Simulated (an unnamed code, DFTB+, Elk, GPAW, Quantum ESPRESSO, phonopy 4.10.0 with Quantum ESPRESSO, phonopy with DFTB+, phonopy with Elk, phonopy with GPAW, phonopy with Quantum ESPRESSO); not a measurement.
**BiB (F-43m): modes at Γ in several programs**

Aim: the zone-centre modes of BiB (F-43m) from the forces on displaced atoms, in more than one program.

Program: Quantum ESPRESSO 7.5. Level of theory: DFT LDA, scalar-relativistic, plane waves, JTH PAW pseudopotentials (first level). Results are calculated unless marked as measured.

The structure was built from a prototype and need not be the compound's stable phase.

**1. The starting structure**

It takes space group F-43m (No. 216, cubic). Conventional cell: a = 5.767 Å, b = 5.767 Å, c = 5.767 Å, α = 90.00°, β = 90.00°, γ = 90.00°. Nearest to B lie 4 Bi at 2.50 Å. Nearest to Bi lie 4 B at 2.50 Å. Farther neighbours are not listed.

**2. A probe with smearing**

A cheap run with smearing and empty bands tells whether the crystal has a gap, which sets the smearing width and the k meshes later on.

This step: DFT LDA, scalar-relativistic, plane waves, PAW; PAW set soft_1 (unnamed code).

Input file input.yaml:

```yaml
crystal:
  lattice:
    - [0.0, 2.88366, 2.88366]
    - [2.88366, 0.0, 2.88366]
    - [2.88366, 2.88366, 0.0]
  atoms:
    - { symbol: B, position: [0.0, 0.0, 0.0] }
    - { symbol: Bi, position: [0.25, 0.25, 0.25] }
kpoints:
  mp_grid: { grid: [6, 6, 6] }
hamiltonian:
  xc: lda
  pseudopotentials: { kind: paw, paw: { folder: soft_1 }, xc_functional: pbe }
scf:
  occupations: { method: gaussian, width: 0.1 }
output:
  forces: true
  stress: true
  eigenvalues: true
```

The run is started by

```bash
$ dft run input.yaml --threads 2 --pin off --max-ram 5120MiB --backend cpu --events-out ev --progress --plain --runs-dir out
```

Numbers of over 12 decimals in the logs are rounded to 6 here.

What it wrote:

```text
Engine: dft, x86_64-unknown-linux-gnu
Pseudopotentials: kind: paw
Pseudopotential: B, paw, valence charge 3, recommended cutoff 420 eV (normal), soft_1/B.paw
Pseudopotential: Bi, paw, valence charge 15, recommended cutoff 420 eV (normal), soft_1/Bi.paw
Functional definition: SPW92
  exchange = slater_x
  correlation = pw_c
Crystal: 2 atoms, lattice volume = 47.958 Å³
Basis set: ecut = 420 eV, 941 PW (Γ)
Bands: 13, of which v1, the nominal top of the filled ones, is band 9 counted from 1 (8 counted from 0)
Symmetry: 24 space group operations
Space group: F-43m (ITA 216), of the structure as read, at distance tolerance 3.6e-5 Å
k-points: 16 of 216 (time reversal used)
Non-local potential: B, projectors of the file, l = 0: 2, l = 1: 2, l = 2: 1
Non-local potential: Bi, projectors of the file, l = 0: 2, l = 1: 2, l = 2: 2, l = 3: 1
[...]
E_ewald      = -1429.438138
  E_core_change = 0.041013  (= ΣΔE_core)
  E_smearing   = -0.001436  (= −TS)
  E_closure    = 0.000000  (closes the sum)
  Σ components = -12235.644227   (vs F -12235.644227, Δ=0.00e0)
--- Forces (eV/Å), atoms counted from 1 ---
  atom   1  B      0.00000000     0.00000000    -0.00000000
  atom   2  Bi    -0.00000000    -0.00000000     0.00000000
  max |Σ_I F_I| component: 3.52e-16 eV/Å
--- Stress (GPa, compression-positive) ---
      -10.577746       0.000000      -0.000000
       -0.000000     -10.577746       0.000000
       -0.000000       0.000000     -10.577746
  P = ⅓ Tr σ = -10.5777 GPa (-105.777 kbar)
--- Band table (eV; the first three rows and the last of 16) ---
  k-point 0: bands = [... 5 lower, -4.9530, 7.4052, 8.1562, 8.1562, 8.1562, 10.7141, 10.7141, 10.7141]
  k-point 1: bands = [... 5 lower, -4.6646, 5.0961, 7.6733, 7.6733, 8.6109, 11.3037, 11.3037, 11.5480]
  k-point 2: bands = [... 5 lower, -3.9163, 2.5157, 7.0383, 7.0383, 8.2424, 11.9121, 11.9121, 13.2569]
  k-point 15: bands = [... 5 lower, -2.6709, 1.2689, 4.5267, 4.7809, 10.4067, 10.7089, 13.7815, 14.4087]
[key lines of the parts left out:]
SCF converged after 6 iterations
Free energy (F): -12235.644227 eV
Fermi energy:    8.063057 eV
```

Run time: 0.27 s. Hardware: 2 threads of AMD EPYC 9B45 (Zen 5), shared host; peak memory 0.33 GiB.

Worked out from the results:

```yaml
pressure: -10.58 GPa
volume_per_atom: 23.98 Å³
gap_on_the_k_mesh: 0 eV
```

No gap opens on this mesh, so smearing is kept; the start stands at -11 GPa.

**3. The level's own cell, Quantum ESPRESSO LDA**

A level has its own equilibrium cell, which is sought here; levels that aren't relaxed below take the first one's cell. Plane waves with JTH PAW potentials: the basis doesn't move with the atoms and converges with the cutoff.

This step: DFT LDA, scalar-relativistic, plane waves, JTH PAW pseudopotentials (Quantum ESPRESSO 7.5).

Input file relax.py:

```python
import os
import numpy as np
from ase.io import read, write
from ase.calculators.espresso import Espresso, EspressoProfile
from ase.constraints import FixSymmetry
from ase.optimize import BFGS
from ase.filters import FrechetCellFilter

def calculator(label):
    return Espresso(profile=EspressoProfile(command='mpirun -n 2 pw.x -nk 2', pseudo_dir=os.path.abspath('pseudo')), directory=label,
                    pseudopotentials={'B': 'B.upf', 'Bi': 'Bi.upf'}, kpts=(12, 12, 12),
                    input_data=dict(ecutwfc=54.0, ecutrho=270.0, occupations='smearing', smearing='fd', degauss=0.00735, conv_thr=1e-10,
                                    mixing_beta=0.7, electron_maxstep=200, tprnfor=True, tstress=True))

atoms = read('POSCAR')
atoms.set_constraint(FixSymmetry(atoms, symprec=1e-3))
atoms.calc = calculator('relax')
opt = BFGS(FrechetCellFilter(atoms), trajectory='relax.traj')
if not opt.run(fmax=0.002, steps=80):
    raise RuntimeError('relaxation not converged')
print('cell', atoms.cell.cellpar().round(4), 'volume per atom', round(atoms.get_volume() / len(atoms), 4))
```

Input file POSCAR:

```
B  Bi
 1.0000000000000000
     0.0000000000000000    2.8836599999999999    2.8836599999999999
     2.8836599999999999    0.0000000000000000    2.8836599999999999
     2.8836599999999999    2.8836599999999999    0.0000000000000000
 B   Bi 
   1   1
Direct
  0.0000000000000000  0.0000000000000000 -0.0000000000000000
  0.2500000000000000  0.2500000000000000  0.2500000000000000
```

The run is started by

```bash
$ python relax.py
```

What it wrote:

```text
[clock times left out]
Step          Energy          fmax
BFGS:    0   -12169.072462        1.636997
BFGS:    1   -12169.175920        1.407872
BFGS:    2   -12169.365764        0.626779
BFGS:    3   -12169.403873        0.130402
BFGS:    4   -12169.404339        0.008853
BFGS:    5   -12169.404266        0.000054
cell [ 3.8196  3.8196  3.8196 60.     60.     60.    ] volume per atom 19.7014
```

Relaxation path:

| step | energy less that of the first step (eV) | volume (Å³) |
| --- | --- | --- |
| 1 | 0.0000 | 47.96 |
| 2 | -0.1035 | 46.30 |
| 3 | -0.2933 | 37.33 |
| 4 | -0.3314 | 39.89 |
| 5 | -0.3319 | 39.44 |
| 6 | -0.3318 | 39.40 |

| conventional cell, symmetrised | before | after | change |
| --- | --- | --- | --- |
| a (Å) | 5.767 | 5.402 | -6.3 % |
| b (Å) | 5.767 | 5.402 | -6.3 % |
| c (Å) | 5.767 | 5.402 | -6.3 % |
| volume (Å³/atom) | 23.98 | 19.70 | -17.8 % |

Final coordinates:

```
CELL_PARAMETERS angstrom
0.00000 2.70084 2.70084
2.70084 0.00000 2.70084
2.70084 2.70084 0.00000
ATOMIC_POSITIONS crystal
B 0.00000 0.00000 0.00000
Bi 0.25000 0.25000 0.25000
```

Numbers from this step:

```
volume per atom : 19.70 Å³
```

The cutoff is raised for this step, since the stress converges more slowly than the forces and a low one would shrink the cell.

**4. Displaced cells, Quantum ESPRESSO LDA (own cell)**

At the zone centre all cells move alike, so single atoms of the unit cell are moved, by 0.01 Å along the few directions that symmetry leaves unlike.

Input file forces.py:

```python
import os
import numpy as np
from ase.io import read, write
from ase.calculators.espresso import Espresso, EspressoProfile
from glob import glob

def calculator(label):
    return Espresso(profile=EspressoProfile(command='mpirun -n 2 pw.x -nk 2', pseudo_dir=os.path.abspath('pseudo')), directory=label,
                    pseudopotentials={'B': 'B.upf', 'Bi': 'Bi.upf'}, kpts=(12, 12, 12),
                    input_data=dict(ecutwfc=40.0, ecutrho=200.0, occupations='smearing', smearing='fd', degauss=0.00735, conv_thr=1e-10,
                                    mixing_beta=0.7, electron_maxstep=200, tprnfor=True, tstress=False))

forces = []
for name in sorted(glob('POSCAR-*')):
    atoms = read(name, format='vasp')
    atoms.calc = calculator(name.replace('POSCAR', 'disp'))
    forces.append(atoms.get_forces())
    print(name, 'energy', round(atoms.get_potential_energy(), 6), 'eV  largest force', round(float(abs(forces[-1]).max()), 5), 'eV/A', flush=True)
np.save('forces.npy', np.array(forces))
```

Input file POSCAR:

```
B  Bi
 1.0000000000000000
     0.0000000000000000    2.7008420000000002    2.7008420000000002
     2.7008420000000002    0.0000000000000000    2.7008420000000002
     2.7008420000000002    2.7008420000000002    0.0000000000000000
 B   Bi 
   1   1
Direct
  0.0000000000000000  0.0000000000000000 -0.0000000000000000
  0.2500000000000000  0.2500000000000000  0.2500000000000000
```

Input file displace.py:

```python
import phonopy
from phonopy.interface.calculator import read_crystal_structure, write_supercells_with_displacements

cell, info = read_crystal_structure('POSCAR', interface_mode='vasp')
ph = phonopy.Phonopy(cell, supercell_matrix=[1, 1, 1], primitive_matrix='P')
ph.generate_displacements(distance=0.01)
write_supercells_with_displacements('vasp', ph.supercell, ph.supercells_with_displacements)
ph.save('phonopy_disp.yaml')
print(len(ph.supercells_with_displacements), 'displaced supercells of', len(ph.supercell), 'atoms')
```

The run is started by

```bash
$ python displace.py
$ python forces.py
```

What it wrote:

```text
POSCAR-001 energy -12169.376502 eV  largest force 0.07756 eV/A
POSCAR-002 energy -12169.376502 eV  largest force 0.07756 eV/A
```

The largest force component is 0.078 eV/Å. The forces are taken at 40 Ry, well under the cutoff of the relaxation, so they carry a larger basis error.

**5. Force constants by phonopy, Quantum ESPRESSO LDA (own cell)**

Forces over shifts give the constants, symmetry fills in the rest, and the drift of the forces is removed so that the acoustic modes vanish at Γ.

Input file phonons.py:

```python
import numpy as np
import phonopy

ph = phonopy.load('phonopy_disp.yaml', produce_fc=False, is_nac=False)
f = np.load('forces.npy')
ph.forces = f - f.mean(axis=1, keepdims=True)
ph.produce_force_constants()
ph.symmetrize_force_constants()
ph.run_qpoints([[0, 0, 0]])
print('THz', np.round(ph.qpoints.frequencies[0], 3))
ph.set_irreps([0, 0, 0], degeneracy_tolerance=0.05)
ph.show_irreps()
```

The run is started by

```bash
$ python phonons.py
```

What it wrote:

```text
THz [-0.    -0.    -0.    16.149 16.149 16.149]

-------------------------------
  Irreducible representations
-------------------------------
q-point: [0. 0. 0.]
Point group: -43m
Point group at q-point: -43m

Original rotation matrices:

     1         2         3         4         5         6
 --------  --------  --------  --------  --------  --------
  1  0  0   0  1  0   0  0  1  -1 -1 -1  -1 -1 -1   1  0  0
  0  1  0   0  0  1  -1 -1 -1   1  0  0   0  0  1  -1 -1 -1
  0  0  1  -1 -1 -1   1  0  0   0  1  0   0  1  0   0  0  1

     7         8         9        10        11        12
 --------  --------  --------  --------  --------  --------
  0  1  0   0  0  1  -1 -1 -1   1  0  0   0  1  0   0  0  1
  1  0  0   0  1  0   1  0  0   0  1  0   0  0  1  -1 -1 -1
 -1 -1 -1   1  0  0   0  0  1  -1 -1 -1   1  0  0   0  1  0

    13        14        15        16        17        18
 --------  --------  --------  --------  --------  --------
  1  0  0   0  1  0   0  0  1  -1 -1 -1   0  1  0   0  0  1
 -1 -1 -1   1  0  0   0  1  0   0  0  1  -1 -1 -1   1  0  0
  0  1  0   0  0  1  -1 -1 -1   1  0  0   0  0  1  -1 -1 -1

    19        20        21        22        23        24
 --------  --------  --------  --------  --------  --------
 -1 -1 -1   1  0  0   0  0  1  -1 -1 -1   1  0  0   0  1  0
  0  1  0   0  0  1   1  0  0   0  1  0   0  0  1  -1 -1 -1
  1  0  0   0  1  0   0  1  0   0  0  1  -1 -1 -1   1  0  0

Transformation matrix:

 0.000  0.500  0.500
-0.500 -0.500  0.000
 0.500  0.000  0.500

Rotation matrices after transformation matrix:

     E        S4        C2        S4        C2        sgd
 --------  --------  --------  --------  --------  --------
  1  0  0   0  1  0  -1  0  0   0 -1  0   1  0  0   0  1  0
  0  1  0  -1  0  0   0 -1  0   1  0  0   0 -1  0   1  0  0
  0  0  1   0  0 -1   0  0  1   0  0 -1   0  0 -1   0  0  1

    C2        sgd       C3        sgd       C3        S4
 --------  --------  --------  --------  --------  --------
 -1  0  0   0 -1  0   0  0  1   0  0 -1   0  0  1   0  0 -1
  0  1  0  -1  0  0   1  0  0   0  1  0  -1  0  0   0 -1  0
  0  0 -1   0  0  1   0  1  0  -1  0  0   0 -1  0   1  0  0

    C3        sgd       C3        S4        C3        S4
 --------  --------  --------  --------  --------  --------
  0  0 -1   0  0  1   0  0 -1   0  0  1   0  1  0  -1  0  0
  1  0  0   0  1  0  -1  0  0   0 -1  0   0  0  1   0  0 -1
  0 -1  0   1  0  0   0  1  0  -1  0  0   1  0  0   0  1  0

    C3        sgd       C3        sgd       C3        S4
 --------  --------  --------  --------  --------  --------
  0 -1  0   1  0  0   0 -1  0   1  0  0   0  1  0  -1  0  0
  0  0  1   0  0 -1   0  0 -1   0  0  1   0  0 -1   0  0  1
 -1  0  0   0 -1  0   1  0  0   0  1  0  -1  0  0   0 -1  0

Character table:

  1 (  -0.000): T2
    ( 3,   0.0) ( 1, 180.0) ( 1, 180.0) ( 1, 180.0) ( 1, 180.0) ( 1,   0.0)
    ( 1, 180.0) ( 1,   0.0) ( 0,   0.0) ( 1,   0.0) ( 0,   0.0) ( 1, 180.0)
    ( 0,   0.0) ( 1,   0.0) ( 0,   0.0) ( 1, 180.0) ( 0,   0.0) ( 1, 180.0)
    ( 0,   0.0) ( 1,   0.0) ( 0,   0.0) ( 1,   0.0) ( 0,   0.0) ( 1, 180.0)

  4 (  16.149): T2
    ( 3,   0.0) ( 1, 180.0) ( 1, 180.0) ( 1, 180.0) ( 1, 180.0) ( 1,   0.0)
    ( 1, 180.0) ( 1,   0.0) ( 0,   0.0) ( 1,   0.0) ( 0,   0.0) ( 1, 180.0)
    ( 0,   0.0) ( 1,   0.0) ( 0,   0.0) ( 1, 180.0) ( 0,   0.0) ( 1, 180.0)
    ( 0,   0.0) ( 1,   0.0) ( 0,   0.0) ( 1,   0.0) ( 0,   0.0) ( 1, 180.0)
```

Worked out from the results:

| Property | Result |
| --- | --- |
| highest optical zone-centre mode (no LO-TO term) | 538.7 cm⁻¹ |
| lowest optical zone-centre mode | 538.7 cm⁻¹ |

No LO-TO term; unit eigenvectors of the mass-weighted matrix. The modes at Γ (shares of kinetic energy by element, %):

| mode | frequency (cm⁻¹) | symmetry | B % | Bi % |
| --- | --- | --- | --- | --- |
| 1 | 0.0 | T2 | 5 | 95 |
| 2 | 0.0 | T2 | 5 | 95 |
| 3 | 0.0 | T2 | 5 | 95 |
| 4 | 538.7 | T2 | 95 | 5 |
| 5 | 538.7 | T2 | 95 | 5 |
| 6 | 538.7 | T2 | 95 | 5 |

Displacements in mode 6 (538.7 cm⁻¹), the largest set to 1:
```
B1   0.00  1.00  0.00
Bi2  0.00 -0.05  0.00
```

The lowest optical mode at Γ lies at 539 cm⁻¹.

**6. The level's own cell, GPAW LDA**

A level has its own equilibrium cell, which is sought here; levels that aren't relaxed below take the first one's cell. Plane waves don't move with the atoms and converge with the cutoff; the PAW setups add fixed atomic parts.

This step: DFT LDA, scalar-relativistic, plane waves, GPAW PAW setups (GPAW 26.7.0).

Input file relax.py:

```python
import os
import numpy as np
from ase.io import read, write
from gpaw import GPAW, PW, FermiDirac
from ase.constraints import FixSymmetry
from ase.optimize import BFGS
from ase.filters import FrechetCellFilter

def calculator(label):
    return GPAW(mode=PW(850), xc='LDA', kpts={'size': (14, 14, 14), 'gamma': True}, occupations=FermiDirac(0.1),
                convergence={'forces': 1e-4, 'density': 1e-7}, maxiter=200, txt=label + '.txt')

atoms = read('POSCAR')
atoms.set_constraint(FixSymmetry(atoms, symprec=1e-3))
atoms.calc = calculator('relax')
opt = BFGS(FrechetCellFilter(atoms), trajectory='relax.traj')
if not opt.run(fmax=0.002, steps=80):
    raise RuntimeError('relaxation not converged')
print('cell', atoms.cell.cellpar().round(4), 'volume per atom', round(atoms.get_volume() / len(atoms), 4))
```

POSCAR is that of step 4.

The run is started by

```bash
$ mpirun -n 2 gpaw python relax.py
```

What it wrote:

```text
[clock times left out]
Step          Energy          fmax
BFGS:    0      -11.338082        0.028584
BFGS:    1      -11.338101        0.022026
BFGS:    2      -11.338106        0.000060
cell [ 3.8162  3.8162  3.8162 60.     60.     60.    ] volume per atom 19.6489
cell [ 3.8162  3.8162  3.8162 60.     60.     60.    ] volume per atom 19.6489
```

Little changed from the start: no atom moved by 0.005 Å and no cell edge by 0.1 %.

Numbers from this step:

```yaml
volume_per_atom: 19.65 Å³
```

Its volume is 0.3 % below that of the first level. The cutoff is raised for this step, since the stress converges more slowly than the forces and a low one would shrink the cell.

**7. Displaced cells, GPAW LDA (own cell)**

Input file forces.py:

```python
import os
import numpy as np
from ase.io import read, write
from gpaw import GPAW, PW, FermiDirac
from glob import glob
from ase.parallel import parprint, world

def calculator(label):
    return GPAW(mode=PW(650), xc='LDA', kpts={'size': (14, 14, 14), 'gamma': True}, occupations=FermiDirac(0.1),
                convergence={'forces': 1e-4, 'density': 1e-7}, maxiter=200, txt=label + '.txt')

forces = []
for name in sorted(glob('POSCAR-*')):
    atoms = read(name, format='vasp')
    atoms.calc = calculator(name.replace('POSCAR', 'disp'))
    forces.append(atoms.get_forces())
    parprint(name, 'energy', round(atoms.get_potential_energy(), 6), 'eV  largest force', round(float(abs(forces[-1]).max()), 5), 'eV/A', flush=True)
if world.rank == 0:
    np.save('forces.npy', np.array(forces))
```

Input file POSCAR:

```
B  Bi
 1.0000000000000000
     0.0000000000000000    2.6984394000000020    2.6984393999999998
     2.6984393999999994    0.0000000000000000    2.6984393999999989
     2.6984393999999994    2.6984394000000016    0.0000000000000000
 B   Bi 
   1   1
Direct
  0.0000000000000000  0.0000000000000000 -0.0000000000000000
  0.2500000000000000  0.2500000000000001  0.2499999999999999
```

displace.py is that of step 4.

The run is started by

```bash
$ python displace.py
$ mpirun -n 2 gpaw python forces.py
```

What it wrote:

```text
POSCAR-001 energy -11.32793 eV  largest force 0.07734 eV/A
POSCAR-002 energy -11.32793 eV  largest force 0.07734 eV/A
```

Worked out from the results:

```yaml
net_force_left_over_by_displaced_cell: 0, 0 eV/Å
```

The largest force component is 0.077 eV/Å. The forces are taken at 650 eV, well under the cutoff of the relaxation, so they carry a larger basis error.

[end of part 1 of 2]

[Host names and launcher messages were left out of these logs when they were recorded.]

[Logs are printed without paths, hosts, clocks, repeated set-up lines and the standing remarks that a program may print on its own settings, such as how far it seeks lower states.]

[Hosts, paths, dates, database ids (printed as entryN), source tags and the programs' standing remarks are cut or masked in the printed files.]
